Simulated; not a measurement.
# TiN/Be2C/Au: current against voltage, part 2 of 4

Wanted: I(V) for TiN/Be2C/Au. The lower electrode is TiN rock salt(111), the upper one Au fcc(111); the barrier is Be2C fluorite(111) (whole trilayers). In the first transport cell, after relaxation, the nearest pair of electrode and barrier is Ti–Be at 2.49 Å, at a slant, at the lower face and Au–Be at 2.46 Å, along the normal, at the upper one. All share a net of side 3.062 Å, which strains the lower electrode by +1.9 %, the upper one by +4.1 % and the barrier by +0.0 %, against typed lattice constants near PBE's. The first steps treat the bulk electrodes alone.

PBE DFT, plane waves, PAW files (the session's first sound run).

So far: The starting structure; The strained electrode.

## 3. Relaxing the interfaces

System of this step: TiN/Be2C/Au. The cell holds 17 atoms: 2 N, 2 Ti, 6 Be, 3 C and 4 Au. Cell: a = 3.062 Å, b = 3.062 Å, c = 37.170 Å, α = 90.0°, β = 90.0°, γ = 120.0°. Vacuum lies along c.

The starting distances are typed guesses, too rough for a quantity that is exponential in distance. A short slab in vacuum serves: only the barrier and the layers next to it are taken over, and later cells can add or drop layers in the barrier's middle. The dipole correction removes the field that unlike faces would set up across the vacuum.

Contents of input.yaml:

```yaml
crystal:
  lattice:
    - [3.062, 0.0, 0.0]
    - [-1.531, 2.6517697864, 0.0]
    - [0.0, 0.0, 37.170342806]
  atoms:
    - { symbol: "N", position: [0.0, 0.0, 0.2152253489] }
    - { symbol: Ti, position: [0.33333333, 0.66666667, 0.2477953596] }
    - { symbol: "N", position: [0.66666667, 0.33333333, 0.2803653703] }
    - { symbol: Ti, position: [0.0, 0.0, 0.3129353809] }
    - { symbol: Be, position: [0.33333333, 0.66666667, 0.3645923978] }
    - { symbol: C, position: [0.66666667, 0.33333333, 0.3814055099] }
    - { symbol: Be, position: [0.0, 0.0, 0.398218622] }
    - { symbol: Be, position: [0.66666667, 0.33333333, 0.4318448461] }
    - { symbol: C, position: [0.0, 0.0, 0.4486579582] }
    - { symbol: Be, position: [0.33333333, 0.66666667, 0.4654710703] }
    - { symbol: Be, position: [0.0, 0.0, 0.4990972945] }
    - { symbol: C, position: [0.33333333, 0.66666667, 0.5159104066] }
    - { symbol: Be, position: [0.66666667, 0.33333333, 0.5327235187] }
    - { symbol: Au, position: [0.66666667, 0.33333333, 0.5964840283] }
    - { symbol: Au, position: [0.0, 0.0, 0.6592475692] }
    - { symbol: Au, position: [0.33333333, 0.66666667, 0.7220111101] }
    - { symbol: Au, position: [0.66666667, 0.33333333, 0.7847746511] }
kpoints:
  mp_grid: { grid: [8, 8, 1] }
scf:
  occupations: { method: fermi_dirac, width: 0.1 }
  max_iter: 150
hamiltonian:
  xc: pbe
efield:
  axis: 3
  dipole_correction: true
relax:
  f_tol: 0.04
  max_steps: 60
output:
  forces: true
```

Run with:

```sh
dft run input.yaml --threads 4 --pin off --max-ram 16384MiB --backend cpu --events-out ev --progress --plain --runs-dir out
```

Numbers of over 12 decimals in the logs are rounded to 6 here.

What it wrote:

```text
[...]
Crystal: 17 atoms, lattice volume = 301.813 Å³
Basis set: ecut = 420 eV, 5873 PW (Γ), exchange–correlation on 48×48×500 points (8 copies of the dense FFT grid, shifted against one another)
Bands: 84, of which v1, the nominal top of the filled ones, is band 67 counted from 1 (66 counted from 0)
Symmetry: 6 space group operations
[...]
k-points: 10 of 64 (time reversal used)
[...]
SCF iter   1: F=—  HF=-59677.272938 eV  |F-HF|=—  |Δ(HF+E_count)|=         —  Δρ=1.52e-2  dr2=1.36e1  ethr=1.77e-3  p=0.113 e·Å  D=6.75e-2 V/Å  ΔV_dip=-2.51 eV  dr2_dipole=1.22e1  V_vac-E_F(+/−)=5.04/7.54 eV  ⟨swp⟩=10.8  Hψ=4469  notcnv=0  defer=10
efield: sawtooth ramp at fractional position 0.9500 (placed from the atoms, in the widest stretch of the axis that holds none; the zero of the levels goes with the place), width 0.1000; the density the first Hamiltonian is built on has a dipole p = 0.113 e·Å; the dipole correction subtracts the counter field D = 6.75e-2 V/Å, which shifts the + side's vacuum level by -2.51 eV against the − side's; the planar-averaged density in the ramp window peaks in size at 1.9e-4 e/Å³
[...]
SCF iter   2: F=—  HF=-59677.145906 eV  |F-HF|=—  |Δ(HF+E_count)|=   1.27e-1  Δρ=2.07e-2  dr2=8.30e0  ethr=1.77e-3  p=0.141 e·Å  D=8.45e-2 V/Å  ΔV_dip=-3.14 eV  dr2_dipole=5.44e0  V_vac-E_F(+/−)=5.07/8.21 eV  ⟨swp⟩=2.7  Hψ=1306  notcnv=0  defer=28
[...]
SCF iter   8: F=-59676.973198 eV  HF=-59676.973230 eV  |F-HF|=3.25e-5  |Δ(HF+E_count)|=   1.16e-5  Δρ=3.25e-5  dr2=1.88e-5  ethr=2.99e-8  p=0.126 e·Å  D=7.56e-2 V/Å  ΔV_dip=-2.81 eV  dr2_dipole=1.54e-5  V_vac-E_F(+/−)=5.15/7.96 eV  ⟨swp⟩=5.0  Hψ=2903  notcnv=0
SCF 1 converged in 8 iterations: F = -59676.973198 eV  dr2 = 1.88e-5
[...]
relax step   1: F+E_penalty+E_count = -59676.97319753 eV  Δ(F+E_penalty+E_count) = +0.000e0 eV  max|allowed force component| = 5.564e0 eV/Å  Δτ_max = 0.0000 Å  (8 SCF iters, dr2 threshold 4.00e-5 eV, accepted)
[...]
SCF iter   1: F=—  HF=-59678.328213 eV  |F-HF|=—  |Δ(HF+E_count)|=         —  Δρ=1.64e-2  dr2=1.39e0  ethr=1.02e-3  p=0.126 e·Å  D=7.56e-2 V/Å  ΔV_dip=-2.81 eV  dr2_dipole=6.87e-3  V_vac-E_F(+/−)=5.13/7.94 eV  ⟨swp⟩=1.9  Hψ=3020  notcnv=0  defer=35
efield: sawtooth ramp at fractional position 0.9500 (handed on by an earlier solve), width 0.1000; the density the first Hamiltonian is built on has a dipole p = 0.126 e·Å; the dipole correction subtracts the counter field D = 7.56e-2 V/Å, which shifts the + side's vacuum level by -2.81 eV against the − side's; the planar-averaged density in the ramp window peaks in size at 6.7e-6 e/Å³
[...]
SCF iter   2: F=—  HF=-59678.723687 eV  |F-HF|=—  |Δ(HF+E_count)|=   3.95e-1  Δρ=3.40e-2  dr2=5.54e0  ethr=1.02e-3  p=0.092 e·Å  D=5.55e-2 V/Å  ΔV_dip=-2.06 eV  dr2_dipole=2.17e-1  V_vac-E_F(+/−)=5.18/7.25 eV  ⟨swp⟩=4.0  Hψ=1961  notcnv=0  defer=35  recentre
[...]
SCF iter   7: F=-59678.136208 eV  HF=-59678.136210 eV  |F-HF|=1.54e-6  |Δ(HF+E_count)|=   1.23e-5  Δρ=2.48e-5  dr2=3.13e-6  ethr=7.46e-8  p=0.104 e·Å  D=6.21e-2 V/Å  ΔV_dip=-2.31 eV  dr2_dipole=5.10e-8  V_vac-E_F(+/−)=5.16/7.47 eV  ⟨swp⟩=3.2  Hψ=3357  notcnv=0
SCF 2 converged in 7 iterations: F = -59678.136208 eV  dr2 = 3.13e-6
[...]
relax step   2: F+E_penalty+E_count = -59678.13620823 eV  Δ(F+E_penalty+E_count) = -1.163e0 eV  max|allowed force component| = 2.983e0 eV/Å  Δτ_max = 0.1944 Å  (7 SCF iters, dr2 threshold 1.00e-4 eV, accepted)
[...]
SCF iter  13: F=-59678.668369 eV  HF=-59678.668377 eV  |F-HF|=8.60e-6  |Δ(HF+E_count)|=   1.99e-5  Δρ=6.32e-5  dr2=1.57e-5  ethr=4.79e-8  p=0.030 e·Å  D=1.81e-2 V/Å  ΔV_dip=-0.67 eV  dr2_dipole=5.11e-7  V_vac-E_F(+/−)=5.16/5.83 eV  ⟨swp⟩=5.0  Hψ=2913  notcnv=0
SCF 3 converged in 13 iterations: F = -59678.668369 eV  dr2 = 1.57e-5
[...]
relax step   3: F+E_penalty+E_count = -59678.66836876 eV  Δ(F+E_penalty+E_count) = -5.322e-1 eV  max|allowed force component| = 6.519e-1 eV/Å  Δτ_max = 0.1951 Å  (13 SCF iters, dr2 threshold 1.00e-4 eV, accepted)
[...]
relax step   4: F+E_penalty+E_count = -59678.72385975 eV  Δ(F+E_penalty+E_count) = -5.549e-2 eV  max|allowed force component| = 4.695e-1 eV/Å  Δτ_max = 0.1531 Å  (7 SCF iters, dr2 threshold 2.66e-5 eV, accepted)
[...]
relax step   5: F+E_penalty+E_count = -59678.76331132 eV  Δ(F+E_penalty+E_count) = -3.945e-2 eV  max|allowed force component| = 1.698e-1 eV/Å  Δτ_max = 0.0547 Å  (7 SCF iters, dr2 threshold 1.38e-5 eV, accepted)
[...]
relax step   6: F+E_penalty+E_count = -59678.76895430 eV  Δ(F+E_penalty+E_count) = -5.643e-3 eV  max|allowed force component| = 1.418e-1 eV/Å  Δτ_max = 0.0393 Å  (7 SCF iters, dr2 threshold 3.77e-6 eV, accepted)
[...]
relax step   7: F+E_penalty+E_count = -59678.77024325 eV  Δ(F+E_penalty+E_count) = -1.289e-3 eV  max|allowed force component| = 5.475e-2 eV/Å  Δτ_max = 0.0110 Å  (6 SCF iters, dr2 threshold 2.63e-6 eV, accepted)
[...]
relax step   8: F+E_penalty+E_count = -59678.77038190 eV  Δ(F+E_penalty+E_count) = -1.386e-4 eV  max|allowed force component| = 4.361e-2 eV/Å  Δτ_max = 0.0058 Å  (7 SCF iters, accepted)
SCF iter   1: F=—  HF=-59678.770558 eV  |F-HF|=—  |Δ(HF+E_count)|=         —  Δρ=1.57e-4  dr2=4.27e-4  ethr=3.16e-6  p=0.055 e·Å  D=3.29e-2 V/Å  ΔV_dip=-1.22 eV  dr2_dipole=8.01e-6  V_vac-E_F(+/−)=5.18/6.41 eV  ⟨swp⟩=2.0  Hψ=1448  notcnv=0  defer=34
[...]
SCF iter   6: F=-59678.770487 eV  HF=-59678.770487 eV  |F-HF|=5.33e-8  |Δ(HF+E_count)|=   5.20e-9  Δρ=2.42e-6  dr2=7.13e-8  ethr=7.46e-11  p=0.055 e·Å  D=3.29e-2 V/Å  ΔV_dip=-1.22 eV  dr2_dipole=3.29e-8  V_vac-E_F(+/−)=5.18/6.41 eV  ⟨swp⟩=4.0  Hψ=3307  notcnv=0
SCF 9 converged in 6 iterations: F = -59678.770487 eV  dr2 = 7.13e-8
relax step   9: F+E_penalty+E_count = -59678.77048694 eV  Δ(F+E_penalty+E_count) = -1.050e-4 eV  max|allowed force component| = 2.929e-3 eV/Å  Δτ_max = 0.0018 Å  (6 SCF iters, accepted)
SCF converged after 6 iterations
Free energy (F): -59678.770487 eV
[...]
Internal energy: -59678.685520 eV  (E = F + TS)
E sigma→0 (E₀):  -59678.728003 eV
Entropy (-TS):   -0.084967 eV (-4.998 meV/atom)
Fermi energy:    6.097225 eV
Dipole field:    D = 0.033087 V/Å  (p = 0.055187 e·Å, saw-weighted, corrected)
Work function:   Φ+ = 5.1788 eV   Φ− = 6.4087 eV
Levels:          The Fermi level and band energies are counted from a zero that moves with the ramp; work functions are not
[...]
--- Forces (eV/Å), atoms counted from 1 ---
  atom   1  N     -0.00000000     0.00000000    -0.00035001
  atom   2  Ti     0.00000000     0.00000000     0.00102724
  atom   3  N      0.00000000     0.00000000     0.00041241
  atom   4  Ti     0.00000000     0.00000000    -0.00151375
  atom   5  Be     0.00000000    -0.00000000     0.00078180
  atom   6  C      0.00000000    -0.00000000     0.00021038
  atom   7  Be     0.00000000     0.00000000     0.00004745
  atom   8  Be    -0.00000000    -0.00000000     0.00280394
  atom   9  C     -0.00000000    -0.00000000    -0.00188933
  atom  10  Be     0.00000000     0.00000000    -0.00046059
  atom  11  Be     0.00000000    -0.00000000    -0.00180641
  atom  12  C      0.00000000    -0.00000000    -0.00182566
  atom  13  Be    -0.00000000     0.00000000     0.00293907
  atom  14  Au     0.00000000     0.00000000    -0.00053898
  atom  15  Au     0.00000000    -0.00000000     0.00018897
  atom  16  Au    -0.00000000     0.00000000     0.00013070
  atom  17  Au    -0.00000000    -0.00000000     0.00001025
  max |Σ_I F_I| component: 1.67e-4 eV/Å
--- Relaxed structure (9 steps of the walk, 9 accepted, 0 SCFs on fresh bases) ---
  F+E_penalty+E_count = -59678.77048694 eV   max|allowed force component| = 2.929e-3 eV/Å
  atoms:
    - { symbol: N, position: [-4.877536843404466e-18, -6.5307236727436435e-18, 0.227029] }
    - { symbol: Ti, position: [0.333333, 0.666667, 0.246702] }
    - { symbol: N, position: [0.666667, 0.333333, 0.288816] }
    - { symbol: Ti, position: [-8.481197767325992e-18, -6.53072367274288e-18, 0.316717] }
    - { symbol: Be, position: [0.333333, 0.666667, 0.363813] }
    - { symbol: C, position: [0.666667, 0.333333, 0.374654] }
    - { symbol: Be, position: [-1.1622390513012308e-17, -6.530723672745033e-18, 0.395008] }
    - { symbol: Be, position: [0.666667, 0.333333, 0.430589] }
    - { symbol: C, position: [-1.2279152282825068e-17, -6.530723672745212e-18, 0.443986] }
    - { symbol: Be, position: [0.333333, 0.666667, 0.463561] }
    - { symbol: Be, position: [-9.831851336493397e-18, -6.530723672745298e-18, 0.499873] }
    - { symbol: C, position: [0.333333, 0.666667, 0.512688] }
    - { symbol: Be, position: [0.666667, 0.333333, 0.531190] }
    - { symbol: Au, position: [0.666667, 0.333333, 0.597395] }
    - { symbol: Au, position: [-9.530294224990443e-18, -6.5307236727451434e-18, 0.660694] }
    - { symbol: Au, position: [0.333333, 0.666667, 0.721152] }
    - { symbol: Au, position: [0.666667, 0.333333, 0.782893] }
```

Elapsed: 56 s, on 4 threads of Arm Neoverse V1, shared host; peak memory 0.91 GiB.

Relaxation path:

```
step  energy less that of the first step (eV)  largest force component (eV/Å)
   1                                   0.0000                          5.5637
   2                                  -1.1630                          2.9831
   3                                  -1.6952                          0.6519
   4                                  -1.7507                          0.4695
   5                                  -1.7901                          0.1698
   6                                  -1.7958                          0.1418
   7                                  -1.7970                          0.0547
   8                                  -1.7972                          0.0436
   9                                  -1.7973                          0.0029
```

The run keeps the 6 symmetry operations that it works with, so distortions that break them were not tested.

The atoms that moved most (Å):

```csv
atom,dx,dy,dz,length
N1,0.000,0.000,0.439,0.439
N3,0.000,0.000,0.314,0.314
C6,0.000,0.000,-0.251,0.251
C9,0.000,0.000,-0.174,0.174
Ti4,0.000,0.000,0.141,0.141
C12,0.000,0.000,-0.120,0.120
Be7,0.000,0.000,-0.119,0.119
Be10,0.000,0.000,-0.071,0.071
```

Numbers from this step:

* free energy: -59678.7705 eV
* Fermi energy: 6.097 eV
* work function, upper face: 5.179 eV
* work function, lower face: 6.409 eV
* dipole moment: 0.05519 e·Å
* dipole field: 0.03309 V/Å

The largest force component on a free atom ends at 0.0029 eV/Å. The work functions of the outer faces are 6.41 and 5.18 eV.

(Continued in part 3 of 4.)

[Logs are printed without paths, hosts, clocks, repeated set-up lines and the standing remarks that a program may print on its own settings, such as how far it seeks lower states.]

[Hosts, paths, dates, database ids (printed as entryN), source tags and the programs' standing remarks are cut or masked in the printed files.]
